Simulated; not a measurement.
# Ba on Al(111): change of the work function

How does Ba on the fcc site change the work function of Al(111) as the layer fills?

Main program and level: unnamed code; plane-wave DFT, PBE, built-in PAW.

This is a report of a sequence of runs, with most program output left out.

### Step 1. The starting structure

The cell holds 4 atoms: 4 Al. Its edges and angles: a = 2.864 Å, b = 2.864 Å, c = 25.015 Å, α = 90.0°, β = 90.0°, γ = 60.0°. Vacuum lies along c.

### Step 2. The clean slab

The bare slab comes first, as the zero from which every change is counted. The two lowest layers are held at bulk places and the upper ones relax. The dipole correction removes the false field that a one-sided slab makes across the periodic vacuum, so each face gets a flat vacuum level of its own.

Input file input.yaml:

```yaml
crystal:
  lattice:
    - [2.8637824638, 0.0, 0.0]
    - [1.4318912319, 2.4801083646, 0.0]
    - [0.0, 0.0, 25.0148057707]
  atoms:
    - { symbol: Al, position: [0.0, 0.0, 0.3597869231] }
    - { symbol: Al, position: [0.3333333333, 0.3333333333, 0.4532623077] }
    - { symbol: Al, position: [0.6666666667, 0.6666666667, 0.5467376923] }
    - { symbol: Al, position: [0.0, 0.0, 0.6402130769] }
kpoints:
  mp_grid: { grid: [12, 12, 1] }
hamiltonian:
  xc: pbe
scf:
  occupations: { method: fermi_dirac, width: 0.1 }
  convergence: { dr2_threshold: 1.0e-08 }
efield:
  axis: 3
  dipole_correction: true
  ramp_position: 0.97
  ramp_width: 0.06
relax:
  f_tol: 0.02
  max_steps: 60
  constraints: [{ sites: [0, 1] }]
output:
  write_potential: true
  write_density: true
  volumetric_format: npy
```

Command:

```sh
> dft run input.yaml --threads 2 --pin off --max-ram 4096MiB --backend cpu --events-out ev --progress --plain --runs-dir out
```

It took 9.4 s on 2 threads of Arm Neoverse N1, shared host; peak memory 0.35 GiB.

Relaxation path:

```
step  energy less that of the first step (eV)  largest force component (eV/Å)
   1                                   0.0000                          0.1320
   2                                  -0.0031                          0.0570
   3                                  -0.0034                          0.0024
```

The run keeps the 6 symmetry operations that it works with, so distortions that break them were not tested.

The atoms that moved most (Å):

```
atom     dx     dy      dz  length
 Al4  0.000  0.000  -0.057   0.057
 Al3  0.000  0.000  -0.053   0.053
```

Final coordinates:

```xyz
4
Lattice="2.8638 0.0000 0.0000 1.4319 2.4801 0.0000 0.0000 0.0000 25.0148" Properties=species:S:1:pos:R:3
Al    0.0000    0.0000    9.0000
Al    1.4319    0.8267   11.3383
Al    2.8638    1.6534   13.6240
Al    0.0000    0.0000   15.9575
```

This step gave:

| Item | Value |
| --- | --- |
| energy at zero smearing | -2149.2508 eV |
| work function, upper face | 4.021 eV |
| dipole along the normal | -7.20e-5 e·Å |

Running mean over 2.338 Å of the planar mean; the ramp of the sawtooth is left out. Electron's electrostatic potential energy less the Fermi level against z:

z (Å), electron's electrostatic potential energy less the Fermi level (eV) and a bar from the least value:
```
        4       4.02 ##############################
        5       4.01 ##############################
        6       3.92 ##############################
        7       2.91 ##########################
        8      -1.37 ############
        9      -4.40 #
       10      -4.58 #
       11      -4.61 #
       12      -4.78 
       13      -4.77 
       14      -4.62 #
       15      -4.59 #
       16      -4.37 #
       17      -1.17 ############
       18       3.02 ###########################
       19       3.93 ##############################
       20       4.01 ##############################
       21       4.02 ##############################
```

The relaxation took 3 steps and lowered the energy by 0.0034 eV; the largest force on the free atoms ends at 0.0024 eV/Å.

The work function of the upper face is 4.02 eV.

### Step 3. Adsorbate added, k-mesh 4×4×1, coverage 0.111 ML

System of this step: Ba/Al(111). The cell holds 37 atoms: 36 Al and 1 Ba. Cell: a = 8.591 Å, b = 8.591 Å, c = 27.998 Å, α = 90.0°, β = 90.0°, γ = 60.0°. Vacuum lies along c.

The clean slab as it ended is repeated in the plane and the adsorbate is set on one face; the cell's size fixes the coverage, and the k-mesh shrinks with it to keep the sampling density about even. Adsorbate and upper layers relax, since the dipole depends on the height.

Input file input.yaml:

```yaml
crystal:
  lattice:
    - [8.5913473915, 0.0, 0.0]
    - [4.2956736957, 7.4403250937, 0.0]
    - [0.0, 0.0, 27.997806067]
  atoms:
    - { symbol: Al, position: [0.0, 0.0, 0.3214537589] }
    - { symbol: Al, position: [0.1111111111, 0.1111111111, 0.4049698952] }
    - { symbol: Al, position: [0.2222222222, 0.2222222222, 0.4866081173] }
    - { symbol: Al, position: [0.0, 0.0, 0.5699558097] }
    - { symbol: Al, position: [0.0, 0.3333333333, 0.3214537589] }
    - { symbol: Al, position: [0.1111111111, 0.4444444444, 0.4049698952] }
    - { symbol: Al, position: [0.2222222222, 0.5555555556, 0.4866081173] }
    - { symbol: Al, position: [0.0, 0.3333333333, 0.5699558097] }
[... 25 atom lines left out ...]
    - { symbol: Al, position: [0.7777777778, 0.7777777778, 0.4049698952] }
    - { symbol: Al, position: [0.8888888889, 0.8888888889, 0.4866081173] }
    - { symbol: Al, position: [0.6666666667, 0.6666666667, 0.5699558097] }
    - { symbol: Ba, position: [0.1111111111, 0.1111111111, 0.6785462411] }
kpoints:
  mp_grid: { grid: [4, 4, 1] }
hamiltonian:
  xc: pbe
scf:
  occupations: { method: fermi_dirac, width: 0.1 }
  convergence: { dr2_threshold: 1.0e-08 }
efield:
  axis: 3
  dipole_correction: true
  ramp_position: 0.97
  ramp_width: 0.06
relax:
  f_tol: 0.02
  max_steps: 60
  constraints:
    - { sites: [0, 1, 4, 5, 8, 9, 12, 13, 16, 17, 20, 21, 24, 25, 28, 29, 32, 33] }
output:
  write_potential: true
  write_density: true
  volumetric_format: npy
```

The job ended after 5.5 min (2 threads; peak memory 2.2 GiB; 11 min of CPU time).

The steps of the relaxation:

```
step  energy less that of the first step (eV)  largest force component (eV/Å)
   1                                   0.0000                          0.8790
   2                                  -0.1361                          0.4902
   3                                  -0.1688                          0.2870
   4                                  -0.1775                          0.0326
   5                                  -0.1778                          0.0009
```

The run keeps the 6 symmetry operations that it works with, so distortions that break them were not tested.

The atoms that moved most (Å):

```
atom      dx      dy      dz  length
Ba37   0.000   0.000  -0.350   0.350
Al24   0.000   0.013   0.111   0.111
Al20  -0.011  -0.006   0.111   0.111
Al32   0.011  -0.006   0.111   0.111
 Al8   0.000   0.038  -0.075   0.084
 Al4  -0.033  -0.019  -0.075   0.084
Al16   0.033  -0.019  -0.075   0.084
Al19  -0.005  -0.003   0.044   0.044
```

Final coordinates:

```cif
data_structure
_symmetry_space_group_name_H-M 'P 1'
_symmetry_Int_Tables_number 1
_cell_length_a 8.5913
_cell_length_b 8.5913
_cell_length_c 27.9978
_cell_angle_alpha 90.000
_cell_angle_beta 90.000
_cell_angle_gamma 60.000
_cell_volume 1789.69
loop_
_atom_site_label
_atom_site_type_symbol
_atom_site_fract_x
_atom_site_fract_y
_atom_site_fract_z
_atom_site_occupancy
Al1 Al 0.00000 0.00000 0.32145 1
Al2 Al 0.11111 0.11111 0.40497 1
Al3 Al 0.22333 0.22333 0.48628 1
Al4 Al 0.99744 0.99744 0.56726 1
Al5 Al 0.00000 0.33333 0.32145 1
Al6 Al 0.11111 0.44444 0.40497 1
Al7 Al 0.22299 0.55517 0.48816 1
Al8 Al 0.99744 0.33845 0.56726 1
Al9 Al 0.00000 0.66667 0.32145 1
Al10 Al 0.11111 0.77778 0.40497 1
Al11 Al 0.22333 0.88668 0.48628 1
Al12 Al 0.99971 0.66681 0.57121 1
Al13 Al 0.33333 0.00000 0.32145 1
Al14 Al 0.44444 0.11111 0.40497 1
Al15 Al 0.55517 0.22299 0.48816 1
Al16 Al 0.33845 0.99744 0.56726 1
Al17 Al 0.33333 0.33333 0.32145 1
Al18 Al 0.44444 0.44444 0.40497 1
Al19 Al 0.55517 0.55517 0.48816 1
Al20 Al 0.33246 0.33246 0.57390 1
Al21 Al 0.33333 0.66667 0.32145 1
Al22 Al 0.44444 0.77778 0.40497 1
Al23 Al 0.55739 0.88797 0.48672 1
Al24 Al 0.33246 0.66840 0.57390 1
Al25 Al 0.66667 0.00000 0.32145 1
Al26 Al 0.77778 0.11111 0.40497 1
Al27 Al 0.88668 0.22333 0.48628 1
Al28 Al 0.66681 0.99971 0.57121 1
Al29 Al 0.66667 0.33333 0.32145 1
Al30 Al 0.77778 0.44444 0.40497 1
Al31 Al 0.88797 0.55739 0.48672 1
Al32 Al 0.66840 0.33246 0.57390 1
Al33 Al 0.66667 0.66667 0.32145 1
Al34 Al 0.77778 0.77778 0.40497 1
Al35 Al 0.88797 0.88797 0.48672 1
Al36 Al 0.66681 0.66681 0.57121 1
Ba37 Ba 0.11111 0.11111 0.66605 1
```

Numbers from this step:

- energy at zero smearing: -25293.3732 eV
- work function, upper face: 1.946 eV
- work function, lower face: 4.062 eV
- dipole along the normal: 0.7477 e·Å
- step between the vacuum levels: -2.117 eV

Running mean over 2.338 Å of the planar mean; the ramp of the sawtooth is left out. Table of electron's electrostatic potential energy less the Fermi level by z:

```
z (Å)  electron's electrostatic potential energy less the Fermi level (eV)
    4                                                                 4.06
    5                                                                 4.05
    6                                                                 3.97
    7                                                                 2.96
    8                                                                -1.34
    9                                                                -4.38
   10                                                                -4.56
   11                                                                -4.59
   12                                                                -4.72
   13                                                                -4.71
   14                                                                -4.59
   15                                                                -4.54
   16                                                                -4.37
   17                                                                -1.93
   18                                                                0.549
   19                                                                0.514
   20                                                                 1.14
   21                                                                 1.79
   22                                                                 1.91
   23                                                                 1.94
   24                                                                 1.94
```

The relaxation took 5 steps and lowered the energy by 0.18 eV; the largest force on the free atoms ends at 9.5e-4 eV/Å.

The covered face has 1.95 eV, -2.07 eV against the clean one; the bare back face has moved by +0.04 eV, a measure of how thin the slab is.

(Continued in part 2 of 2.)

[Logs are printed without paths, hosts, clocks, repeated set-up lines and the standing remarks that a program may print on its own settings, such as how far it seeks lower states.]

[Hosts, paths, dates, database ids (printed as entryN), source tags and the programs' standing remarks are cut or masked in the printed files.]

[Maps of the electrostatic potential energy from the program leave out the sawtooth potential of an applied field or a dipole correction, so their vacuum need not be flat; planar profiles and work functions include it.]
